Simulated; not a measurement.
# Stack of Ti2CCl2 MXene under Ti2CO2 MXene, upper layer turned by 180° in a perpendicular field

What dipole does a perpendicular field induce in the stack of Ti2CCl2 MXene under Ti2CO2 MXene, upper layer turned by 180°? A positive field points along +c.

Program: an electronic-structure code. Level of theory: plane-wave DFT, PBEsol-D3(BJ), built-in PAW. Results are calculated unless marked as measured.

**1. The structure**

The cell holds 10 atoms: 2 Cl, 4 Ti, 2 C and 2 O. Its edges and angles: a = 3.100 Å, b = 3.100 Å, c = 31.465 Å, α = 90.0°, β = 90.0°, γ = 120.0°. Regions: layer 1: Ti2CCl2 MXene, 5 atoms (2 Cl, 2 Ti and 1 C); layer 2: Ti2CO2 MXene, 5 atoms (2 O, 2 Ti and 1 C). Vacuum lies along c.

**2. Relaxation**

The starting cell is a guess, so the in-plane lattice and the atoms are relaxed first, with the slab cut off from its images along the normal. The program lengthens the vector along the normal by itself, so c and the volume that it reports differ from the typed ones.

Input file input.yaml:

```yaml
crystal:
  lattice:
    - [3.10024, 0.0, 0.0]
    - [-1.55012, 2.6848865978, 0.0]
    - [0.0, 0.0, 31.4646722297]
  atoms:
    - { symbol: Cl, position: [0.3333333333, 0.6666666667, 0.2860350788] }
    - { symbol: Ti, position: [0.6666666667, 0.3333333333, 0.3396677333] }
    - { symbol: C, position: [0.0, 0.0, 0.3785453703] }
    - { symbol: Ti, position: [0.3333333333, 0.6666666667, 0.4174230074] }
    - { symbol: Cl, position: [0.6666666667, 0.3333333333, 0.4710556619] }
    - { symbol: O, position: [0.0, 0.0, 0.5664006882] }
    - { symbol: Ti, position: [0.6666666667, 0.3333333333, 0.6013051676] }
    - { symbol: C, position: [0.3333333333, 0.6666666667, 0.6401828047] }
    - { symbol: Ti, position: [0.0, 0.0, 0.6790604417] }
    - { symbol: O, position: [0.6666666667, 0.3333333333, 0.7139649212] }
  periodic: [true, true, false]
kpoints:
  mp_grid: { grid: [12, 12, 1] }
hamiltonian:
  xc: pbesol
  dispersion: d3bj
scf:
  occupations: { method: fermi_dirac, width: 0.05 }
  convergence: { dr2_threshold: 1.0e-09 }
relax:
  f_tol: 0.004
  max_steps: 90
  cell: {}
output:
  write_potential: true
  write_density: true
  volumetric_format: npy
```

On the command line:

```console
$ dft run input.yaml --threads 4 --pin off --max-ram 6144MiB --backend cpu --events-out ev --progress --plain --runs-dir out
```

Numbers of over 12 decimals in the logs are rounded to 6 here.

The program printed:

```text
Warning: crystal.periodic: the lattice vector that does not repeat stood 0.000° off the slab's normal, 31.465 Å along it as the deck builds it. The run solves the slab on a vector along the normal, 50.729 Å long, with every atom where it was (on the deck's vector they left 18.00 Å outside them, and the widest stretch free of ions among them is 3.00 Å). A fractional position that the run reports is one of the run's ce [...]
Warning: relax.cell: scf.convergence.dr2_threshold = 1e-9 eV is looser than the 1.81623071488e-10 eV advised for a relaxation that steers and ends on the stress (1e-10 eV for each atom of the cell: 10, times the square of relax.cell.stress_2d_tol = 0.05 N/m over 23.5 Å (the atoms' height at the walk's start and 5 Å past either face), 2.131e-2 GPa, over a crystal's default 0.05). What an SCF threshold leaves in a stress goes as its square root, and in the free energy as the threshold itself, and one threshold admits the most on a small cell: [figures from the program's tests cut] Set scf.convergence.dr2_threshold to 1.81623071488e-10 eV or tighter. [rest of the remark cut]
crystal.periodic: the lattice vector that does not repeat stood 0.000° off the slab's normal, 31.465 Å along it as the deck builds it. The run solves the slab on a vector along the normal, 50.729 Å long, with every atom where it was (on the deck's vector they left 18.00 Å outside them, and the widest stretch free of ions among them is 3.00 Å). A fractional position that the run reports is one of the run's cell, which [...]
Engine: dft, aarch64-unknown-linux-gnu
Pseudopotentials: kind: paw
Pseudopotential: Cl, paw, valence charge 7, recommended cutoff 420 eV (normal), Cl.paw
Pseudopotential: Ti, paw, valence charge 12, recommended cutoff 420 eV (normal), Ti.paw
Pseudopotential: C, paw, valence charge 4, recommended cutoff 420 eV (normal), C.paw
Pseudopotential: O, paw, valence charge 6, recommended cutoff 420 eV (normal), O.paw
Functional definition: PBEsol
  exchange = pbesol_x
  correlation = pbesol_c
Crystal: 10 atoms, lattice volume = 422.261 Å³
Basis set: ecut = 420 eV, 8221 PW (Γ), exchange–correlation on 48×48×720 points (8 copies of the dense FFT grid, shifted against one another)
Bands: 51, of which v1, the nominal top of the filled ones, is band 41 counted from 1 (40 counted from 0)
Symmetry: 6 space group operations
Space group: P3m1 (ITA 156), of the structure as read, at distance tolerance 7.5e-5 Å
k-points: 19 of 144 (time reversal used)
Non-local potential: Cl, projectors of the file, l = 0: 2, l = 1: 2, l = 2: 2
Non-local potential: Ti, projectors of the file, l = 0: 3, l = 1: 2, l = 2: 3, l = 3: 1
Non-local potential: C, projectors of the file, l = 0: 2, l = 1: 2, l = 2: 1
Non-local potential: O, projectors of the file, l = 0: 2, l = 1: 2, l = 2: 1
PAW form: soft (Blöchl's): semilocal exchange-correlation on the pseudo side does not see the compensation charge
PAW frozen core: Cl, regenerated for the run's functional, and the local potential with it (the file was generated under x = pbe(κ = 0.804, μ = 0.219515), c = pbe(β = 0.066725))
PAW frozen core: Ti, regenerated for the run's functional, and the local potential with it (the file was generated under x = pbe(κ = 0.804, μ = 0.219515), c = pbe(β = 0.066725))
PAW frozen core: C, regenerated for the run's functional, and the local potential with it (the file was generated under x = pbe(κ = 0.804, μ = 0.219515), c = pbe(β = 0.066725))
PAW frozen core: O, regenerated for the run's functional, and the local potential with it (the file was generated under x = pbe(κ = 0.804, μ = 0.219515), c = pbe(β = 0.066725))
PAW one-centre angular grid: Cl, 110 points (default); XC on 64 Gauss nodes
PAW one-centre angular grid: Ti, 590 points (default); XC on 64 Gauss nodes
PAW one-centre angular grid: C, 110 points (default); XC on 64 Gauss nodes
PAW one-centre angular grid: O, 110 points (default); XC on 64 Gauss nodes
Initial density: superposition of atomic densities (neutral atoms: chi_scale 0, normalization atom), corrected by the library's trained network
Initial wavefunctions: pseudopotential atomic-orbital guess
Functional: x = pbesol(κ = 0.804, μ = 0.123457), c = pbesol(β = 0.046)
SCF iter   1: F=—  HF=-13646.712980 eV  |F-HF|=—  |Δ(HF+E_count)|=         —  Δρ=1.54e-2  dr2=3.25e1  ethr=1.77e-3  ⟨swp⟩=11.1  Hψ=5765  notcnv=0  defer=3
preconditioner: auto → LDOS  [metal: Δε(μ)=0.028 eV  Ē_g=7.833 eV  σ=0.050 eV  W_gap=0.14  n_scr=32 (ndim 8)  ℏωp=12.8 eV  f_vac=0.676  D(μ)=3.09/eV (n_scr^D=18)  β→1.0]
SCF iter   2: F=—  HF=-13646.381984 eV  |F-HF|=—  |Δ(HF+E_count)|=   3.31e-1  Δρ=4.39e-3  dr2=8.00e-1  ethr=1.77e-3  ⟨swp⟩=2.9  Hψ=1819  notcnv=0  defer=19
SCF iter   3: F=—  HF=-13646.421531 eV  |F-HF|=—  |Δ(HF+E_count)|=   3.95e-2  Δρ=8.67e-3  dr2=2.61e0  ethr=9.75e-4  ⟨swp⟩=3.7  Hψ=2209  notcnv=0  defer=32  recentre
SCF iter   4: F=—  HF=-13646.337589 eV  |F-HF|=—  |Δ(HF+E_count)|=   8.39e-2  Δρ=2.49e-3  dr2=2.03e-1  ethr=9.75e-4  ⟨swp⟩=3.5  Hψ=1764  notcnv=0  defer=38
SCF iter   5: F=—  HF=-13646.333354 eV  |F-HF|=—  |Δ(HF+E_count)|=   4.24e-3  Δρ=7.75e-4  dr2=4.55e-2  ethr=2.48e-4  ⟨swp⟩=2.9  Hψ=1659  notcnv=0  defer=29
SCF iter   6: F=—  HF=-13646.332390 eV  |F-HF|=—  |Δ(HF+E_count)|=   9.64e-4  Δρ=2.75e-4  dr2=4.71e-4  ethr=5.55e-5  ⟨swp⟩=2.3  Hψ=1115  notcnv=0  defer=29
SCF iter   7: F=—  HF=-13646.332712 eV  |F-HF|=—  |Δ(HF+E_count)|=   3.22e-4  Δρ=1.60e-4  dr2=1.23e-3  ethr=5.74e-7  ⟨swp⟩=3.2  Hψ=2174  notcnv=0  defer=28
SCF iter   8: F=—  HF=-13646.332714 eV  |F-HF|=—  |Δ(HF+E_count)|=   2.56e-6  Δρ=9.79e-5  dr2=8.22e-5  ethr=5.74e-7  ⟨swp⟩=2.7  Hψ=1448  notcnv=0  defer=28
SCF iter   9: F=—  HF=-13646.332725 eV  |F-HF|=—  |Δ(HF+E_count)|=   1.10e-5  Δρ=2.01e-5  dr2=1.21e-5  ethr=1.00e-7  ⟨swp⟩=2.9  Hψ=1666  notcnv=0  defer=28
SCF iter  10: F=—  HF=-13646.332734 eV  |F-HF|=—  |Δ(HF+E_count)|=   9.03e-6  Δρ=7.33e-6  dr2=4.12e-7  ethr=1.47e-8  ⟨swp⟩=2.0  Hψ=1322  notcnv=0  defer=28
SCF iter  11: F=—  HF=-13646.332786 eV  |F-HF|=—  |Δ(HF+E_count)|=   5.17e-5  Δρ=2.34e-6  dr2=5.79e-8  ethr=5.03e-10  ⟨swp⟩=3.0  Hψ=1964  notcnv=0  defer=28
SCF iter  12: F=—  HF=-13646.332786 eV  |F-HF|=—  |Δ(HF+E_count)|=   1.54e-7  Δρ=1.69e-6  dr2=1.69e-8  ethr=7.06e-11  ⟨swp⟩=3.0  Hψ=1901  notcnv=0  defer=28
SCF iter  13: F=-13646.332786 eV  HF=-13646.332786 eV  |F-HF|=2.40e-9  |Δ(HF+E_count)|=   1.05e-8  Δρ=4.12e-7  dr2=8.29e-10  ethr=1.22e-12  ⟨swp⟩=11.3  Hψ=8845  notcnv=0
SCF 1 converged in 13 iterations: F = -13646.332786 eV  dr2 = 8.29e-10
[...]
relax step   6: F+E_penalty+E_count = -13647.41607464 eV  Δ(F+E_penalty+E_count) = -1.811e-3 eV  max|allowed force component| = 2.355e-2 eV/Å  Δτ_max = 0.0235 Å  P = -0.006 N/m  Ω = 411.178 Å³  energy of the carried Pulay correction = +6.164e-3 eV  fix = [c, alpha, beta]  reactions: c -0.000 N/m  (10 SCF iters, accepted)
relax step   7: F+E_penalty+E_count = -13647.41612481 eV  Δ(F+E_penalty+E_count) = -5.016e-5 eV  max|allowed force component| = 3.899e-3 eV/Å  Δτ_max = 0.0060 Å  P = -0.002 N/m  Ω = 411.228 Å³  energy of the carried Pulay correction = +6.136e-3 eV  fix = [c, alpha, beta]  reactions: c -0.000 N/m  (8 SCF iters, accepted)
relax step   8: F+E_penalty+E_count = -13647.41110990 eV  Δ(F+E_penalty+E_count) = +5.015e-3 eV  max|allowed force component| = 3.618e-3 eV/Å  Δτ_max = 0.0000 Å  P = -0.143 N/m  Ω = 411.228 Å³  fix = [c, alpha, beta]  reactions: c -0.000 N/m  stress off target by 1.43e-1 N/m on what of the cell is left free  SCF on the basis re-selected at this cell (its energy is not comparable with the rows above)  (7 SCF iters)
relax step   9: F+E_penalty+E_count = -13647.41121728 eV  Δ(F+E_penalty+E_count) = -1.074e-4 eV  max|allowed force component| = 4.284e-3 eV/Å  Δτ_max = 0.0019 Å  P = -0.022 N/m  Ω = 411.067 Å³  energy of the carried Pulay correction = +8.774e-5 eV  fix = [c, alpha, beta]  reactions: c -0.000 N/m  (8 SCF iters, accepted)
relax step  10: F+E_penalty+E_count = -13647.41123652 eV  Δ(F+E_penalty+E_count) = -1.923e-5 eV  max|allowed force component| = 6.699e-4 eV/Å  Δτ_max = 0.0003 Å  P = +0.001 N/m  Ω = 411.034 Å³  energy of the carried Pulay correction = +1.057e-4 eV  fix = [c, alpha, beta]  reactions: c +0.000 N/m  (7 SCF iters, accepted)
iter 1 solved again at ethr=8.19e-7 eV; its pass at ethr=3.10e-3 eV (dr2=6.71e-4 eV) is discarded
SCF iter   1: F=—  HF=-13647.411074 eV  |F-HF|=—  |Δ(HF+E_count)|=         —  Δρ=3.97e-6  dr2=3.89e-8  ethr=8.19e-7  ⟨swp⟩=5.3  Hψ=9264  notcnv=0
eigensolver tolerance schedule: the retry pair's looser diagonalisation over-reported the residual by 17235.26 of it (diagonalisation noise at an unbounded share of the residual, at the tolerance the schedule requests for it); recorded, not acted on — ethr = c·dr2/N_el stays at c = 1.0e-1
SCF iter   2: F=—  HF=-13647.411112 eV  |F-HF|=—  |Δ(HF+E_count)|=   3.79e-5  Δρ=6.39e-6  dr2=1.65e-7  ethr=4.75e-11  ⟨swp⟩=6.9  Hψ=4606  notcnv=0
SCF iter   3: F=—  HF=-13647.411112 eV  |F-HF|=—  |Δ(HF+E_count)|=   6.47e-9  Δρ=2.70e-6  dr2=2.82e-8  ethr=4.75e-11  ⟨swp⟩=2.9  Hψ=1796  notcnv=0
SCF iter   4: F=—  HF=-13647.411112 eV  |F-HF|=—  |Δ(HF+E_count)|=  5.71e-10  Δρ=1.78e-6  dr2=1.02e-8  ethr=3.44e-11  ⟨swp⟩=2.7  Hψ=1601  notcnv=0
SCF iter   5: F=—  HF=-13647.411112 eV  |F-HF|=—  |Δ(HF+E_count)|=   1.67e-9  Δρ=7.49e-7  dr2=1.71e-9  ethr=1.24e-11  ⟨swp⟩=3.2  Hψ=1949  notcnv=0
SCF iter   6: F=-13647.411112 eV  HF=-13647.411112 eV  |F-HF|=4.09e-10  |Δ(HF+E_count)|=  6.51e-10  Δρ=1.50e-7  dr2=1.10e-10  ethr=1.22e-12  ⟨swp⟩=15.8  Hψ=8317  notcnv=0
SCF 11 converged in 6 iterations: F = -13647.411112 eV  dr2 = 1.10e-10
relax step  11: F+E_penalty+E_count = -13647.41111176 eV  Δ(F+E_penalty+E_count) = +1.248e-4 eV  max|allowed force component| = 6.699e-4 eV/Å  Δτ_max = 0.0000 Å  P = -0.001 N/m  Ω = 411.034 Å³  fix = [c, alpha, beta]  reactions: c -0.000 N/m  stress off target by 9.07e-4 N/m on what of the cell is left free  SCF on the basis re-selected at this cell (its energy is not comparable with the rows above)  (6 SCF iters)
basis re-selected at this cell: Δ(F+E_penalty+E_count) = +1.248e-4 eV, ΔP = -0.001 N/m vs the last step (what re-selecting the basis moved, of the pressure what is left beyond the Pulay correction that the steps carried, after the strain that the cell walked since its last selection, with what the two solves' SCF thresholds leave and, on support functions, any second-order correction that the steps lacked; it is no m [...]
WARN: The output density's exchange-correlation potential varies sharply where the density is thin. Do not read a vacuum level from v_tot or v_xc, or from such a field of the output density. On a cell that repeats whose density bears no net charge and no dipole along the vacuum's axis use v_es (v_loc + v_h of the components); under efield.dipole_correction with no amplitude use v_es + v_field, which holds any externa [...]
SCF converged after 6 iterations
Free energy (F): -13647.411112 eV
Harris-Foulkes:  -13647.411112 eV  (|F-HF|=4.09e-10)
Internal energy: -13647.386821 eV  (E = F + TS)
E sigma→0 (E₀):  -13647.398966 eV
Entropy (-TS):   -0.024291 eV (-2.429 meV/atom)
Fermi energy:    -4.852439 eV
--- Per-component energies (eV) ---
  E_band       = -2016.467806
  E_kinetic    = 1950.915692
  E_local      = -596456.657168  (includes V_loc(G=0)·N_el)
  E_nonlocal   = 234.821651
  E_hartree    = 297027.127070
  E_xc         = -849.010862
  E_vxc        = -1046.674385  (∫ρ·V_xc dr)
  E_paw        = -5863.441104  (= ΣΔE_a)
  E_vpaw       = -753.134975  (= ΣTr[D̂ρ^β])
  E_aug_tail   = 0.005669  (compensation charges beyond the density's cutoff)
  E_ewald      = 290310.705506
  E_disp       = -2.680452  (pairwise vdW)
  E_core_change = 0.827178  (= ΣΔE_core)
  E_smearing   = -0.024291  (= −TS)
  E_closure    = -0.000000  (closes the sum)
  Σ components = -13647.411112   (vs F -13647.411112, Δ=0.00e0)
--- Forces (eV/Å), atoms counted from 1 ---
  atom   1  Cl     0.00000000     0.00000000     0.00002497
  atom   2  Ti     0.00000000    -0.00000000    -0.00025297
  atom   3  C      0.00000000     0.00000000    -0.00016510
  atom   4  Ti     0.00000000     0.00000000     0.00066979
  atom   5  Cl     0.00000000     0.00000000    -0.00036033
  atom   6  O     -0.00000000    -0.00000000    -0.00020412
  atom   7  Ti     0.00000000    -0.00000000     0.00000668
  atom   8  C      0.00000000     0.00000000    -0.00003039
  atom   9  Ti    -0.00000000     0.00000000     0.00059331
  atom  10  O     -0.00000000     0.00000000    -0.00028314
  max |Σ_I F_I| component: 1.31e-6 eV/Å
--- 2D stress c σ (N/m, compression-positive) ---
       -0.000907       0.000000      -0.000000
       -0.000000      -0.000907      -0.000000
       -0.000000      -0.000000      -0.000000
  P = ½ c Tr σ = -0.0009 N/m
--- Band table (eV; the first three rows and the last of 19) ---
  k-point 0: bands = [... 37 lower, -6.1407, -5.2540, -5.2540, -4.8789, -4.8789, -4.8491, -4.6183, -4.6183, ... 6 higher]
  k-point 1: bands = [... 37 lower, -6.0838, -5.9539, -5.7301, -5.0334, -4.7113, -4.6794, -4.3831, -4.1431, ... 6 higher]
  k-point 2: bands = [... 37 lower, -7.1100, -6.3045, -6.0566, -5.4881, -4.5149, -4.3672, -4.3378, -3.8433, ... 6 higher]
  k-point 18: bands = [... 37 lower, -8.1017, -7.9411, -7.8544, -4.3820, -4.0794, -3.8437, -3.7501, -3.6705, ... 6 higher]
  the weakly bound empty levels are not read free of the cell's end (no_gap_told)
--- Relaxed structure (9 steps of the walk, 9 accepted, 2 SCFs on fresh bases) ---
  F+E_penalty+E_count = -13647.41111176 eV   max|allowed force component| = 6.699e-4 eV/Å   (the final SCF, on the basis selected at the relaxed cell)
  cell:  # Å, volume = 411.0338 Å³
    - [3.058749, 0, 0]
    - [-1.529374, 2.648954, 0]
    - [0, 0, 50.729344]
  atoms:
    - { symbol: Cl, position: [0.333333, 0.666667, 0.185975] }
    - { symbol: Ti, position: [0.666667, 0.333333, 0.219246] }
    - { symbol: C, position: [2.900309023418297e-17, -2.0909200294901385e-17, 0.241233] }
    - { symbol: Ti, position: [0.333333, 0.666667, 0.263349] }
    - { symbol: Cl, position: [0.666667, 0.333333, 0.296133] }
    - { symbol: O, position: [1.1361996033090753e-17, -2.090920029490432e-17, 0.348039] }
    - { symbol: Ti, position: [0.666667, 0.333333, 0.365548] }
    - { symbol: C, position: [0.333333, 0.666667, 0.390622] }
    - { symbol: Ti, position: [7.825068844511844e-18, -2.0909200294904365e-17, 0.415968] }
    - { symbol: O, position: [0.666667, 0.333333, 0.433198] }
```

It took 2.6 min on 4 threads of Arm Neoverse V2, shared host; peak memory 1 GiB; 10 min of CPU time.

This run has no spin polarisation, although Ti can carry a moment.

The steps of the relaxation:

```
step  energy less that of the first step (eV)  largest force component (eV/Å)  volume (Å³)
   1                                   0.0000                          3.4886       422.26
   2                                  -0.9583                          0.7873       416.94
   3                                  -1.0585                          0.3087       407.14
   4                                  -1.0784                          0.2123       411.08
   5                                  -1.0815                          0.0599       411.95
   6                                  -1.0833                          0.0236       411.18
   7                                  -1.0833                          0.0039       411.23
  8*                                  -1.0783                          0.0036       411.23
   9                                  -1.0784                          0.0043       411.07
  10                                  -1.0785                          0.0007       411.03
 11*                                  -1.0783                          0.0007       411.03
```

Relaxation steps marked * repeat the geometry before them on a plane-wave basis chosen anew for their cell, so energy and pressure can jump there.

The run keeps the 6 symmetry operations that it works with, so distortions that break them were not tested.

```
cell as run  before  after  change
      a (Å)   3.100  3.059  -1.3 %
      b (Å)   3.100  3.059  -1.3 %
```

The atoms that moved most (Å, along periodic axes as changes of fractional coordinates times the final cell, across vacuum about the mean position):

```
atom     dx     dy      dz  length
 O10  0.000  0.000  -0.489   0.489
 Ti2  0.000  0.000   0.435   0.435
 Cl1  0.000  0.000   0.434   0.434
 Ti7  0.000  0.000  -0.376   0.376
  C8  0.000  0.000  -0.327   0.327
  C3  0.000  0.000   0.327   0.327
 Ti9  0.000  0.000  -0.265   0.265
 Ti4  0.000  0.000   0.225   0.225
```

Final coordinates:

```cif
data_structure
_symmetry_space_group_name_H-M 'P 1'
_symmetry_Int_Tables_number 1
_cell_length_a 3.0587
_cell_length_b 3.0587
_cell_length_c 50.7293
_cell_angle_alpha 90.000
_cell_angle_beta 90.000
_cell_angle_gamma 120.000
_cell_volume 411.03
loop_
_atom_site_label
_atom_site_type_symbol
_atom_site_fract_x
_atom_site_fract_y
_atom_site_fract_z
_atom_site_occupancy
Cl1 Cl 0.33333 0.66667 0.18598 1
Ti2 Ti 0.66667 0.33333 0.21925 1
C3 C 0.00000 0.00000 0.24123 1
Ti4 Ti 0.33333 0.66667 0.26335 1
Cl5 Cl 0.66667 0.33333 0.29613 1
O6 O 0.00000 0.00000 0.34804 1
Ti7 Ti 0.66667 0.33333 0.36555 1
C8 C 0.33333 0.66667 0.39062 1
Ti9 Ti 0.00000 0.00000 0.41597 1
O10 O 0.66667 0.33333 0.43320 1
```

Numbers from this step:

| Property | Result |
| --- | --- |
| energy at zero smearing | -13647.3990 eV |

The lattice constant a goes from 3.100 to 3.059 Å.

(Part 1 of 4 ends here.)

[Logs are printed without paths, hosts, clocks, repeated set-up lines and the standing remarks that a program may print on its own settings, such as how far it seeks lower states.]

[Hosts, paths, dates, database ids (printed as entryN), source tags and the programs' standing remarks are cut or masked in the printed files.]

[Maps of the electrostatic potential energy from the program leave out the sawtooth potential of an applied field or a dipole correction, so their vacuum need not be flat; planar profiles and work functions include it.]
